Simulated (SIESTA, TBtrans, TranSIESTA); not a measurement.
**Green-function transport: two V(100) faces with their outer planes 4.3 Å apart**

Wanted: T(E) and the current-voltage curve of two V(100) faces with their outer planes 4.3 Å apart. The current runs along the third cell vector; the first and last atoms are layers of the leads.

Calculated with SIESTA 5.4.2, TranSIESTA 5.4.2 and TBtrans 5.4.2; LDA, numerical atomic orbitals (DZP), PseudoDojo norm-conserving files converted to PSML; Green functions with half-infinite leads, in the first sound run; inputs show where later runs differ.

Report form: the programs' logs are mostly left out.

## Step 1: The structure

The cell holds 16 atoms: 16 V. Cell: a = 2.990 Å, b = 2.990 Å, c = 26.725 Å, α = 90.0°, β = 90.0°, γ = 90.0°. Regions: left electrode layer, 6 atoms (6 V); scattering region, 4 atoms (4 V); right electrode layer, 6 atoms (6 V). The structure's axis is c.

Structure file:

```cif
data_structure
_symmetry_space_group_name_H-M 'P 1'
_symmetry_Int_Tables_number 1
_cell_length_a 2.9900
_cell_length_b 2.9900
_cell_length_c 26.7250
_cell_angle_alpha 90.000
_cell_angle_beta 90.000
_cell_angle_gamma 90.000
_cell_volume 238.92
loop_
_atom_site_label
_atom_site_type_symbol
_atom_site_fract_x
_atom_site_fract_y
_atom_site_fract_z
_atom_site_occupancy
V1 V 0.00000 0.00000 0.02797 1
V2 V 0.50000 0.50000 0.08391 1
V3 V 0.00000 0.00000 0.13985 1
V4 V 0.50000 0.50000 0.19579 1
V5 V 0.00000 0.00000 0.25173 1
V6 V 0.50000 0.50000 0.30767 1
V7 V 0.00000 0.00000 0.36361 1
V8 V 0.50000 0.50000 0.41955 1
V9 V 0.00000 0.00000 0.58045 1
V10 V 0.50000 0.50000 0.63639 1
V11 V 0.00000 0.00000 0.69233 1
V12 V 0.50000 0.50000 0.74827 1
V13 V 0.00000 0.00000 0.80421 1
V14 V 0.50000 0.50000 0.86015 1
V15 V 0.00000 0.00000 0.91609 1
V16 V 0.50000 0.50000 0.97203 1
```

## Step 2: The electrode

The half-infinite leads enter through self-energies, which come from the Hamiltonian of one bulk principal layer. This run also gives the lead's Fermi level, to which the junction is matched.

ELEC.fdf reads:

```
SystemLabel ELEC
NumberOfAtoms 6
NumberOfSpecies 1
%block ChemicalSpeciesLabel
  1 23 V
%endblock ChemicalSpeciesLabel
LatticeConstant 1.0 Ang
%block LatticeVectors
  2.990000 0.000000 0.000000
  0.000000 2.990000 0.000000
  0.000000 0.000000 8.970000
%endblock LatticeVectors
AtomicCoordinatesFormat Ang
%block AtomicCoordinatesAndAtomicSpecies
  0.000000 0.000000 0.747500 1
  1.495000 1.495000 2.242500 1
  0.000000 0.000000 3.737500 1
  1.495000 1.495000 5.232500 1
  0.000000 0.000000 6.727500 1
  1.495000 1.495000 8.222500 1
%endblock AtomicCoordinatesAndAtomicSpecies
XC.Functional LDA
XC.Authors PW92
PAO.BasisSize DZP
PAO.EnergyShift 0.01 Ry
PAO.SplitNorm 0.15
Mesh.Cutoff 300 Ry
ElectronicTemperature 300 K
Spin non-polarized
MaxSCFIterations 200
SCF.MustConverge true
SCF.DM.Tolerance 0.0001
SCF.H.Tolerance 0.001 eV
SCF.Mixer.Method Pulay
SCF.Mixer.Weight 0.05
SCF.Mixer.History 10
WriteMullikenPop 1
%block kgrid.MonkhorstPack
  10 0 0 0.0
  0 10 0 0.0
  0 0 12 0.0
%endblock kgrid.MonkhorstPack
Diag.ParallelOverK true
TS.HS.Save true
TS.DE.Save true
```

Run with:

```console
$ OMP_NUM_THREADS=1 mpirun -n 4 siesta ELEC.fdf > main.lead.out
```

Run time: 25 s. Hardware: 4 MPI ranks of Arm Neoverse V1, shared host; peak memory 0.72 GiB.

Numbers from this step:

- free energy: -12038.4382 eV
- Fermi energy: -6.838 eV
- orbitals: 114
- largest coupling past the next principal layer: 0 eV

SIESTA lists orbital radii in bohr. The longest on the lead's atoms, 7.30 bohr, is 3.86 Å, so two such orbitals overlap up to 7.72 Å; the nearest atoms of layers two apart are 10.68 Å apart. The projectors of the pseudopotentials let the Hamiltonian reach a little farther than the overlap.

A principal layer may touch only the next one. The stored Hamiltonian has no element past the next layer.

## Step 3: The junction at zero bias

This step: LDA, numerical atomic orbitals (DZP), PseudoDojo norm-conserving files converted to PSML; open system by non-equilibrium Green functions (TranSIESTA 5.4.2).

Now the junction itself. A periodic cycle gives a start, then the density is found from Green functions with open boundaries, summed on a complex contour that starts below the deepest valence shell.

DEV.fdf reads:

```
SystemLabel DEV
NumberOfAtoms 16
NumberOfSpecies 1
%block ChemicalSpeciesLabel
  1 23 V
%endblock ChemicalSpeciesLabel
LatticeConstant 1.0 Ang
%block LatticeVectors
  2.990000 0.000000 0.000000
  0.000000 2.990000 0.000000
  0.000000 0.000000 26.725000
%endblock LatticeVectors
AtomicCoordinatesFormat Ang
%block AtomicCoordinatesAndAtomicSpecies
  0.000000 0.000000 0.747500 1
  1.495000 1.495000 2.242500 1
  0.000000 0.000000 3.737500 1
  1.495000 1.495000 5.232500 1
  0.000000 0.000000 6.727500 1
  1.495000 1.495000 8.222500 1
  0.000000 0.000000 9.717500 1
  1.495000 1.495000 11.212500 1
  0.000000 0.000000 15.512500 1
  1.495000 1.495000 17.007500 1
  0.000000 0.000000 18.502500 1
  1.495000 1.495000 19.997500 1
  0.000000 0.000000 21.492500 1
  1.495000 1.495000 22.987500 1
  0.000000 0.000000 24.482500 1
  1.495000 1.495000 25.977500 1
%endblock AtomicCoordinatesAndAtomicSpecies
XC.Functional LDA
XC.Authors PW92
PAO.BasisSize DZP
PAO.EnergyShift 0.01 Ry
PAO.SplitNorm 0.15
Mesh.Cutoff 300 Ry
ElectronicTemperature 300 K
Spin non-polarized
MaxSCFIterations 200
SCF.MustConverge true
SCF.DM.Tolerance 0.002
SCF.H.Tolerance 0.03 eV
TS.SCF.DM.Tolerance 0.0001
TS.SCF.H.Tolerance 2.205e-04 Ry
SCF.Mixer.Method Pulay
SCF.Mixer.Weight 0.05
SCF.Mixer.History 10
WriteMullikenPop 1
%block kgrid.MonkhorstPack
  10 0 0 0.0
  0 10 0 0.0
  0 0 2 0.0
%endblock kgrid.MonkhorstPack
%block TS.Elecs
  Left
  Right
%endblock TS.Elecs
%block TS.Elec.Left
  HS ELEC.TSHS
  DM-init bulk
  chemical-potential Left
  semi-inf-direction -A3
  electrode-position 1
  bulk true
  Eta 0.0001 eV
  Out-of-core true
  tbt.Out-of-core false
%endblock TS.Elec.Left
%block TS.Elec.Right
  HS ELEC.TSHS
  DM-init bulk
  chemical-potential Right
  semi-inf-direction +A3
  electrode-position end -1
  bulk true
  Eta 0.0001 eV
  Out-of-core true
  tbt.Out-of-core false
%endblock TS.Elec.Right
%block TS.ChemPots
  Left
  Right
%endblock TS.ChemPots
%block TS.ChemPot.Left
  mu V/2
  contour.eq
    begin
      C-Left
      T-Left
    end
%endblock TS.ChemPot.Left
%block TS.Contour.C-Left
  part circle
  from -90.0 eV + V/2 to -10 kT + V/2
  points 40
  method g-legendre
%endblock TS.Contour.C-Left
%block TS.Contour.T-Left
  part tail
  from prev to inf
  points 10
  method g-fermi
%endblock TS.Contour.T-Left
%block TS.ChemPot.Right
  mu -V/2
  contour.eq
    begin
      C-Right
      T-Right
    end
%endblock TS.ChemPot.Right
%block TS.Contour.C-Right
  part circle
  from -90.0 eV - V/2 to -10 kT - V/2
  points 40
  method g-legendre
%endblock TS.Contour.C-Right
%block TS.Contour.T-Right
  part tail
  from prev to inf
  points 10
  method g-fermi
%endblock TS.Contour.T-Right
TS.Elecs.Neglect.Principal true
TS.Contours.Eq.Pole 2.5 eV
%block TS.Contours.nEq
  neq
%endblock TS.Contours.nEq
%block TS.Contour.nEq.neq
  part line
  from -|V|/2 - 5 kT to |V|/2 + 5 kT
  delta 0.02 eV
  method mid-rule
%endblock TS.Contour.nEq.neq
Diag.ParallelOverK true
SaveElectrostaticPotential true
DM.UseSaveDM true
SolutionMethod transiesta
TS.Voltage 0 eV
TS.SCF.dQ.Converge false
TS.Contours.nEq.Eta 0.005 eV
```

Run with:

```console
$ OMP_NUM_THREADS=1 mpirun -n 4 siesta DEV.fdf > main.scf0.out
```

Elapsed: 6.2 min, on 4 MPI ranks; peak memory 0.94 GiB.

This step gave:

```yaml
orbitals: 304
excess_charge_of_the_open_region: -0.00149 e
```

The open region is not held to a fixed charge; it ends 0.0015 electron under neutrality, which is small.

## Step 4: T(E) at 0 V

This step: LDA, numerical atomic orbitals (DZP), PseudoDojo norm-conserving files converted to PSML; open system by non-equilibrium Green functions (TBtrans 5.4.2).

With the Hamiltonian fixed, the transmission follows on an energy grid along the real axis; no further self-consistency is needed.

TBT.fdf reads:

```
TS.Voltage 0 eV
%block TBT.k
  18 0 0 0.0
  0 18 0 0.0
  0 0 1 0.0
%endblock TBT.k
%block TBT.Contour.line
  from -1.02 eV to 1.02 eV
  delta 0.04 eV
  method mid-rule
%endblock TBT.Contour.line
TBT.T.Bulk true
TBT.DOS.Gf true
TBT.T.Eig 0
TBT.Elecs.Eta 0.0001 eV
%include DEV.fdf
```

Run with:

```console
$ OMP_NUM_THREADS=1 mpirun -n 4 tbtrans TBT.fdf > main.tbt0.out
```

Elapsed: 5.6 min, on 4 MPI ranks; peak memory 0.21 GiB.

This step gave:

| Property | Result |
| --- | --- |
| transmission at the Fermi level | 0.2249 |
| open channels of the lead | 2.561 |
| conductance | 0.2313 G₀ |
| conductance per area | 2.00e14 S/m² |

One spin. The transmission by energy, zero at the Fermi level:

```tsv
energy (eV)	transmission
-1.000	0.0959
-0.920	0.133
-0.880	0.162
-0.800	0.224
-0.720	0.284
-0.640	0.257
-0.600	0.236
-0.520	0.169
-0.440	0.148
-0.360	0.184
-0.320	0.198
-0.240	0.218
-0.160	0.217
-0.120	0.229
-0.040	0.217
0.000	0.225
0.040	0.247
0.120	0.272
0.160	0.312
0.200	0.337
0.240	0.319
0.320	0.251
0.360	0.199
0.440	0.206
0.520	0.214
0.600	0.213
0.640	0.221
0.680	0.222
0.720	0.205
0.800	0.170
0.880	0.171
0.920	0.171
1.000	0.163
```

At the mean Fermi level; k in fractions of b1, b2. Transmission by k, the first 40 of 164 rows:

```tsv
k1	k2	weight	t
-0.4444	0	0.006173	0.4853
-0.3889	0	0.006173	0.2434
-0.3333	0	0.006173	0.1069
-0.2778	0	0.006173	0.07898
-0.2222	0	0.006173	0.9701
-0.1667	0	0.006173	0.1106
-0.1111	0	0.006173	0.006493
-0.05556	0	0.006173	7.09e-6
0	0	0.003086	2.70e-8
0.5	0	0.003086	0.5261
-0.4444	0.05556	0.006173	0.5329
-0.3889	0.05556	0.006173	0.4798
-0.3333	0.05556	0.006173	0.3873
-0.2778	0.05556	0.006173	0.197
-0.2222	0.05556	0.006173	0.9498
-0.1667	0.05556	0.006173	0.8366
-0.1111	0.05556	0.006173	0.1496
-0.05556	0.05556	0.006173	2.97e-6
0	0.05556	0.006173	7.09e-6
0.05556	0.05556	0.006173	2.97e-6
0.1111	0.05556	0.006173	0.1496
0.1667	0.05556	0.006173	0.8366
0.2222	0.05556	0.006173	0.9498
0.2778	0.05556	0.006173	0.197
0.3333	0.05556	0.006173	0.3873
0.3889	0.05556	0.006173	0.4798
0.4444	0.05556	0.006173	0.5329
0.5	0.05556	0.006173	0.4525
-0.4444	0.1111	0.006173	0.3171
-0.3889	0.1111	0.006173	0.6107
-0.3333	0.1111	0.006173	0.4592
-0.2778	0.1111	0.006173	0.1803
-0.2222	0.1111	0.006173	0.4094
-0.1667	0.1111	0.006173	0.889
-0.1111	0.1111	0.006173	0.9891
-0.05556	0.1111	0.006173	0.1496
0	0.1111	0.006173	0.006493
0.05556	0.1111	0.006173	0.1496
0.1111	0.1111	0.006173	0.9891
0.1667	0.1111	0.006173	0.889
```

Mulliken DOS an atom, one spin over height of the atomic layer and energy from the Fermi level.

Ten even steps from '_' (0.14 states/eV) to '@' (1.88 states/eV), each cell a mean:
```
__....__
__....__
__....__
__::::__
__----__
__----__
..####..
::####::
--@@@@--
::****::
::----::
::----::
::----::
::====::
--====--
::----::
::----::
--****--
--****--
--++++--
--====--
==++++==
```
Columns: height of the atomic layer (Å) from 9.72 to 17.0 (not evenly spaced); rows upwards: energy from the Fermi level (eV) from -1 to 1.

One spin. Table of open channels of the lead by energy, zero at the Fermi level:

```tsv
energy (eV)	open channels of the lead
-1.000	1.97
-0.920	1.97
-0.880	2.04
-0.800	2.08
-0.720	2.21
-0.640	2.30
-0.600	2.13
-0.520	2.40
-0.440	2.18
-0.360	2.48
-0.320	2.56
-0.240	2.89
-0.160	2.89
-0.120	2.78
-0.040	2.72
0.000	2.56
0.040	2.44
0.120	2.25
0.160	2.19
0.240	1.97
0.320	1.74
0.360	1.45
0.440	1.28
0.520	1.20
0.600	1.22
0.640	1.21
0.720	1.12
0.800	1.10
0.880	1.14
0.920	1.13
1.000	1.05
```

One spin; device region. Table of density of states, device by energy, zero at the Fermi level; read off at these points:

energy (eV), density of states, device (states/eV) and a bar from the least value:
```
   -1.000       3.38 ###############
   -0.960       4.33 #####################
   -0.880       3.36 ###############
   -0.840       3.21 ##############
   -0.800       4.06 ###################
   -0.720       4.54 ######################
   -0.680       3.52 ################
   -0.640       3.46 ###############
   -0.600       5.24 ###########################
   -0.560       2.88 ############
   -0.520       2.72 ###########
   -0.440       2.59 ##########
   -0.400       2.64 ##########
   -0.360       2.98 ############
   -0.280       3.25 ##############
   -0.240       2.95 ############
   -0.200       3.01 #############
   -0.120       2.77 ###########
   -0.080       2.68 ##########
   -0.040       2.57 ##########
    0.000       2.87 ############
    0.040       2.74 ###########
    0.080       2.73 ###########
    0.120       2.85 ############
    0.200       4.65 #######################
    0.240       5.70 ##############################
    0.280       4.82 ########################
    0.360       3.40 ###############
    0.400       3.27 ##############
    0.440       4.09 ####################
    0.520       2.15 #######
    0.560       1.69 ####
    0.640       1.93 ######
    0.680       1.51 ###
    0.720       1.38 ##
    0.800       1.23 #
    0.840       1.25 #
    0.880       1.12 
    0.960       1.16 #
    1.000       1.08
```

The conductance is 0.231 G0. By hand: With G0 = 2e²/h = 77.48 µS, G = 0.231 × 77.48 µS = 17.9 µS, a resistance of 55.8 kΩ a cell. Per area that is a resistance of 0.00499 Ω µm², or 4.54 fΩ m² once the contact resistance of the lead's 2.565 channels (thermal mean) is taken off.

## Step 5: Self-consistent junction under bias

This step: LDA, numerical atomic orbitals (DZP), PseudoDojo norm-conserving files converted to PSML; open system by non-equilibrium Green functions (TranSIESTA 5.4.2).

The lower lead's level is set to +0.15 eV and the upper one's to -0.15 eV. The run starts from the density of the voltage before, since a large jump in bias often fails to converge.

Changes to DEV.fdf since step 3:

```diff
@@ -39,3 +39,3 @@
 Spin non-polarized
-MaxSCFIterations 200
+MaxSCFIterations 120
 SCF.MustConverge true
@@ -44,6 +44,6 @@
 TS.SCF.DM.Tolerance 0.0001
-TS.SCF.H.Tolerance 2.205e-04 Ry
+TS.SCF.H.Tolerance 3.675e-04 Ry
 SCF.Mixer.Method Pulay
 SCF.Mixer.Weight 0.05
-SCF.Mixer.History 10
+SCF.Mixer.History 4
 WriteMullikenPop 1
@@ -139,3 +139,3 @@
 SolutionMethod transiesta
-TS.Voltage 0 eV
+TS.Voltage 0.3 eV
 TS.SCF.dQ.Converge false
```

Run with:

```console
$ OMP_NUM_THREADS=1 mpirun -n 4 siesta DEV.fdf > main.scf0.3.out
```

The job ended after 40 min (4 MPI ranks; peak memory 0.85 GiB).

The run stopped without converging, so none of its numbers is a property of the system.

Under bias the cycle did not settle; smaller steps in voltage or gentler mixing are the usual cure. The sweep ends here.

## Step 6: Results

```yaml
conductance_first_run: 0.231 G₀
```

**Reading.** The zero-bias conductance is 0.231 G0; for this first case no current-voltage curve was obtained, because fewer than two biased runs ended. The junction passes 9.0 % of what the lead's channels allow. The geometry stands as built, unrelaxed. In the case first run T(E) doesn't run one way near the Fermi level; it lies from 0.22 to 0.26 within 0.08 eV. The transverse mesh and the energy step were not refined, so the conductance is not shown to be converged. TranSIESTA warns that the electrodes have fewer than the 20 k-points along the current that it recommends.

[Logs are printed without paths, hosts, clocks, repeated set-up lines and the standing remarks that a program may print on its own settings, such as how far it seeks lower states.]

[Hosts, paths, dates, database ids (printed as entryN), source tags and the programs' standing remarks are cut or masked in the printed files.]
